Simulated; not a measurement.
# What went wrong? liquid tetramethoxysilane at 280 K (105 atoms)

Program: an electronic-structure code. The cell: 20 C, 20 O, 5 Si and 60 H.

The input, input.yaml:

```yaml
crystal:
  lattice:
    - [20.23101078, 0.0, 0.0]
    - [0.0, 20.23101078, 0.0]
    - [0.0, 0.0, 20.23101078]
  atoms:
    - { symbol: C, position: [0.63774, 0.9909, 0.3082] }
    - { symbol: O, position: [0.56559, 0.877, 0.3085] }
    - { symbol: Si, position: [0.60523, 0.7466, 0.23964] }
    - { symbol: O, position: [0.47944, 0.67873, 0.18032] }
    - { symbol: C, position: [0.41679, 0.73864, 0.08355] }
    - { symbol: O, position: [0.70019, 0.78128, 0.12338] }
    - { symbol: C, position: [0.82614, 0.73676, 0.13492] }
    - { symbol: O, position: [0.6657, 0.64921, 0.34353] }
    - { symbol: C, position: [0.56774, 0.5892, 0.41554] }
    - { symbol: H, position: [0.69287, 0.9983, 0.22155] }
    - { symbol: H, position: [0.57191, 0.06979, 0.32539] }
    - { symbol: H, position: [0.70589, 0.99625, 0.38214] }
    - { symbol: H, position: [0.47447, 0.75346, 0.99981] }
    - { symbol: H, position: [0.39303, 0.82875, 0.12131] }
    - { symbol: H, position: [0.3367, 0.68325, 0.05701] }
    - { symbol: H, position: [0.82225, 0.63208, 0.14136] }
    - { symbol: H, position: [0.86683, 0.77165, 0.22266] }
    - { symbol: H, position: [0.87838, 0.76608, 0.05691] }
    [... 81 atom lines left out ...]
    - { symbol: H, position: [0.97545, 0.77082, 0.82463] }
    - { symbol: H, position: [0.11804, 0.75377, 0.89919] }
    - { symbol: H, position: [0.03224, 0.90007, 0.89137] }
    - { symbol: H, position: [0.981, 0.02134, 0.63483] }
    - { symbol: H, position: [0.09338, 0.06083, 0.51657] }
    - { symbol: H, position: [0.02139, 0.18779, 0.59465] }
kpoints:
  mp_grid: { grid: [1, 1, 1] }
hamiltonian:
  xc: pbe
  dispersion: d3bj
scf:
  occupations: { method: fermi_dirac, width: 0.05 }
  max_iter: 50
output:
  forces: true
```

Run with:

```console
$ dft run input.yaml --threads 4 --pin off --max-ram 8192MiB --backend cpu --events-out ev --progress --plain --runs-dir out
```

Numbers of over 12 decimals in the logs are rounded to 6 here.

The log of the run:

```text
Engine: dft, aarch64-unknown-linux-gnu
Pseudopotentials: kind: paw
Pseudopotential: C, paw, valence charge 4, recommended cutoff 420 eV (normal), C.paw
Pseudopotential: O, paw, valence charge 6, recommended cutoff 420 eV (normal), O.paw
Pseudopotential: Si, paw, valence charge 4, recommended cutoff 420 eV (normal), Si.paw
Pseudopotential: H, paw, valence charge 1, recommended cutoff 420 eV (normal), H.paw
[... 5 lines on functional and potentials left out ...]
Crystal: 105 atoms, lattice volume = 8280.427 Å³
Basis set: ecut = 420 eV, 161931 PW (Γ), exchange–correlation on 288×288×288 points (8 copies of the dense FFT grid, shifted against one another)
Bands: 245, of which v1, the nominal top of the filled ones, is band 140 counted from 1 (139 counted from 0)
Symmetry: 1 space group operations
Space group: P1 (ITA 1), of the structure as read, at distance tolerance 2.0e-4 Å
k-points: 1
[... 9 lines on functional and potentials left out ...]
Initial density: superposition of atomic densities (neutral atoms: chi_scale 0, normalization atom), corrected by the library's trained network
Initial wavefunctions: pseudopotential atomic-orbital guess
Functional: x = pbe(κ = 0.804, μ = 0.219515), c = pbe(β = 0.066725)
SCF iter   1: F=—  HF=-20143.623547 eV  |F-HF|=—  |Δ(HF+E_count)|=         —  Δρ=1.51e-2  dr2=3.61e1  ethr=1.77e-3  ⟨swp⟩=6.0  Hψ=783  notcnv=0  defer=44
preconditioner: auto → LDOS  [metal: Δε(μ)=0.024 eV  Ē_g=4.390 eV  σ=0.050 eV  W_gap=0.12  n_scr=484 (ndim 8)  ℏωp=6.3 eV  f_vac=0.643  D(μ)=142.63/eV (n_scr^D=750)  β→1.0]
SCF iter   2: F=—  HF=-20153.459121 eV  |F-HF|=—  |Δ(HF+E_count)|=    9.84e0  Δρ=4.28e-2  dr2=2.76e2  ethr=1.77e-3  ⟨swp⟩=2.0  Hψ=450  notcnv=0  defer=66  recentre
SCF iter   3: F=—  HF=-20142.175037 eV  |F-HF|=—  |Δ(HF+E_count)|=    1.13e1  Δρ=1.01e-2  dr2=1.57e1  ethr=1.77e-3  ⟨swp⟩=2.0  Hψ=466  notcnv=0  defer=61
SCF iter   4: F=—  HF=-20141.869291 eV  |F-HF|=—  |Δ(HF+E_count)|=   3.06e-1  Δρ=5.65e-3  dr2=4.85e0  ethr=1.77e-3  ⟨swp⟩=2.0  Hψ=240  notcnv=0  defer=2
automatic band count: iteration 4 solves 184 bands in place of 245: the levels show a gap, and the empty bands left out lie too high to hold charge; the band table lists the bands solved (type scf.n_extra_bands for more)
SCF iter   5: F=—  HF=-20141.778088 eV  |F-HF|=—  |Δ(HF+E_count)|=   9.12e-2  Δρ=5.49e-3  dr2=3.81e0  ethr=1.73e-3  ⟨swp⟩=2.0  Hψ=240  notcnv=0  defer=1
automatic band count: iteration 5 solves 182 bands in place of 184: the levels show a gap, and the empty bands left out lie too high to hold charge; the band table lists the bands solved (type scf.n_extra_bands for more)
SCF iter   6: F=—  HF=-20141.688264 eV  |F-HF|=—  |Δ(HF+E_count)|=   8.98e-2  Δρ=2.57e-3  dr2=6.30e-1  ethr=1.36e-3  ⟨swp⟩=2.0  Hψ=219  notcnv=0  defer=1
SCF iter   7: F=—  HF=-20141.689197 eV  |F-HF|=—  |Δ(HF+E_count)|=   9.33e-4  Δρ=1.75e-3  dr2=3.29e-1  ethr=2.25e-4  ⟨swp⟩=7.0  Hψ=531  notcnv=0
SCF iter   8: F=—  HF=-20141.693590 eV  |F-HF|=—  |Δ(HF+E_count)|=   4.39e-3  Δρ=1.20e-3  dr2=2.04e-1  ethr=1.18e-4  ⟨swp⟩=2.0  Hψ=266  notcnv=0
SCF iter   9: F=—  HF=-20141.696951 eV  |F-HF|=—  |Δ(HF+E_count)|=   3.36e-3  Δρ=7.37e-4  dr2=7.40e-2  ethr=7.29e-5  ⟨swp⟩=2.0  Hψ=231  notcnv=0
SCF iter  10: F=—  HF=-20141.701920 eV  |F-HF|=—  |Δ(HF+E_count)|=   4.97e-3  Δρ=4.30e-4  dr2=2.30e-2  ethr=2.64e-5  ⟨swp⟩=2.0  Hψ=199  notcnv=0
SCF iter  11: F=—  HF=-20141.703910 eV  |F-HF|=—  |Δ(HF+E_count)|=   1.99e-3  Δρ=2.55e-4  dr2=9.47e-3  ethr=8.23e-6  ⟨swp⟩=2.0  Hψ=231  notcnv=0
SCF iter  12: F=—  HF=-20141.704960 eV  |F-HF|=—  |Δ(HF+E_count)|=   1.05e-3  Δρ=1.52e-4  dr2=3.28e-3  ethr=3.38e-6  ⟨swp⟩=2.0  Hψ=227  notcnv=0
SCF iter  13: F=—  HF=-20141.705758 eV  |F-HF|=—  |Δ(HF+E_count)|=   7.98e-4  Δρ=7.72e-5  dr2=7.24e-4  ethr=1.17e-6  ⟨swp⟩=2.0  Hψ=199  notcnv=0
SCF iter  14: F=—  HF=-20141.707111 eV  |F-HF|=—  |Δ(HF+E_count)|=   1.35e-3  Δρ=5.52e-5  dr2=4.08e-4  ethr=2.59e-7  ⟨swp⟩=2.0  Hψ=224  notcnv=0
SCF iter  15: F=—  HF=-20141.707246 eV  |F-HF|=—  |Δ(HF+E_count)|=   1.35e-4  Δρ=3.27e-5  dr2=1.26e-4  ethr=1.46e-7  ⟨swp⟩=2.0  Hψ=217  notcnv=0
SCF iter  16: F=—  HF=-20141.707405 eV  |F-HF|=—  |Δ(HF+E_count)|=   1.59e-4  Δρ=2.08e-5  dr2=5.78e-5  ethr=4.50e-8  ⟨swp⟩=2.0  Hψ=217  notcnv=0
SCF iter  17: F=—  HF=-20141.707438 eV  |F-HF|=—  |Δ(HF+E_count)|=   3.33e-5  Δρ=1.42e-5  dr2=3.25e-5  ethr=2.06e-8  ⟨swp⟩=2.0  Hψ=217  notcnv=0
SCF iter  18: F=—  HF=-20141.707445 eV  |F-HF|=—  |Δ(HF+E_count)|=   6.65e-6  Δρ=6.09e-6  dr2=5.26e-6  ethr=1.16e-8  ⟨swp⟩=1.0  Hψ=182  notcnv=0
SCF iter  19: F=—  HF=-20141.707449 eV  |F-HF|=—  |Δ(HF+E_count)|=   3.77e-6  Δρ=4.07e-6  dr2=2.41e-6  ethr=1.88e-9  ⟨swp⟩=2.0  Hψ=183  notcnv=0
SCF iter  20: F=-20141.707450 eV  HF=-20141.707450 eV  |F-HF|=3.42e-7  |Δ(HF+E_count)|=   8.09e-7  Δρ=1.81e-6  dr2=3.92e-7  ethr=3.57e-10  ⟨swp⟩=3.0  Hψ=547  notcnv=0
SCF 1 converged in 20 iterations: F = -20141.707450 eV  dr2 = 3.92e-7
[...]
SCF converged after 20 iterations
Free energy (F): -20141.707450 eV
Harris-Foulkes:  -20141.707450 eV  (|F-HF|=3.42e-7)
Internal energy: -20140.301699 eV  (E = F + TS)
E sigma→0 (E₀):  -20141.004575 eV
Entropy (-TS):   -1.405751 eV (-13.388 meV/atom)
Fermi energy:    -5.647654 eV
--- Per-component energies (eV) ---
  E_band       = -2726.144130
  E_kinetic    = 5369.488458
  E_local      = -25010.704697  (includes V_loc(G=0)·N_el)
  E_nonlocal   = 1717.522725
  E_hartree    = 9732.298578
  E_xc         = -2880.631292
  E_vxc        = -3502.175386  (∫ρ·V_xc dr)
  E_paw        = -7630.817761  (= ΣΔE_a)
  E_vpaw       = -764.869175  (= ΣTr[D̂ρ^β])
  E_aug_tail   = -0.003513  (compensation charges beyond the density's cutoff)
  E_ewald      = -1435.607595
  E_disp       = -1.846601  (pairwise vdW)
  E_smearing   = -1.405751  (= −TS)
  E_closure    = 0.000000  (closes the sum)
  Σ components = -20141.707450   (vs F -20141.707450, Δ=0.00e0)
--- Forces (eV/Å), atoms counted from 1 ---
  atom   1  C      1.11688526     1.14946164     0.25860781
  atom   2  O      1.10234011     0.22365329    -0.51447957
  atom   3  Si    -0.00727005     0.10960117    -0.04428259
  atom   4  O      0.02921578     1.34402512    -0.94826754
  atom   5  C     -0.46083984     0.75179123    -0.64255668
  atom   6  O      0.80214441    -0.79798517     1.05964855
  atom   7  C      1.09254876    -0.39539746     0.15196888
  atom   8  O     -1.57579796     0.03859725    -0.02794770
  atom   9  C     -0.71826771    -0.96478730     0.76580949
  atom  10  H     -1.56301979    -0.21466549     2.27017533
  atom  11  H      1.64348532    -2.09792297    -0.51276315
  atom  12  H     -2.01983600    -0.27607165    -2.09323753
  atom  13  H     -1.51864279    -0.46766121     2.36019361
  atom  14  H      0.66172305    -2.68680725    -1.07230774
[...]
atom 104  H     -0.94738080     0.69070523     2.43028426
  atom 105  H      0.80102837    -2.55190321     0.47086867
  max |Σ_I F_I| component: 5.07e-5 eV/Å
```

Wall time 60 s (4 threads of Arm Neoverse V2, shared host); peak memory 6.5 GiB.

The column dr2 measures how far the density is from self-consistency, as an energy; F and HF (Harris–Foulkes) agree once it is small.

Against a sound run (Kohn-Sham DFT, PBE+D3(BJ), PAW (set soft_2), plane waves):

* r.m.s. difference of force components: 1734 meV/Å
* longest difference of force vectors: 6146 meV/Å
* force difference over r.m.s. force: 220.8 %

What is at fault here, and what would mend it?

A lattice typed in bohr: crystal.lattice.

The fix is to type the lattice in Å.

The run converged all the same, so the exit status doesn't show the fault.

[Logs are printed without paths, hosts, clocks, repeated set-up lines and the standing remarks that a program may print on its own settings, such as how far it seeks lower states.]

[Hosts, paths, dates, database ids (printed as entryN), source tags and the programs' standing remarks are cut or masked in the printed files.]
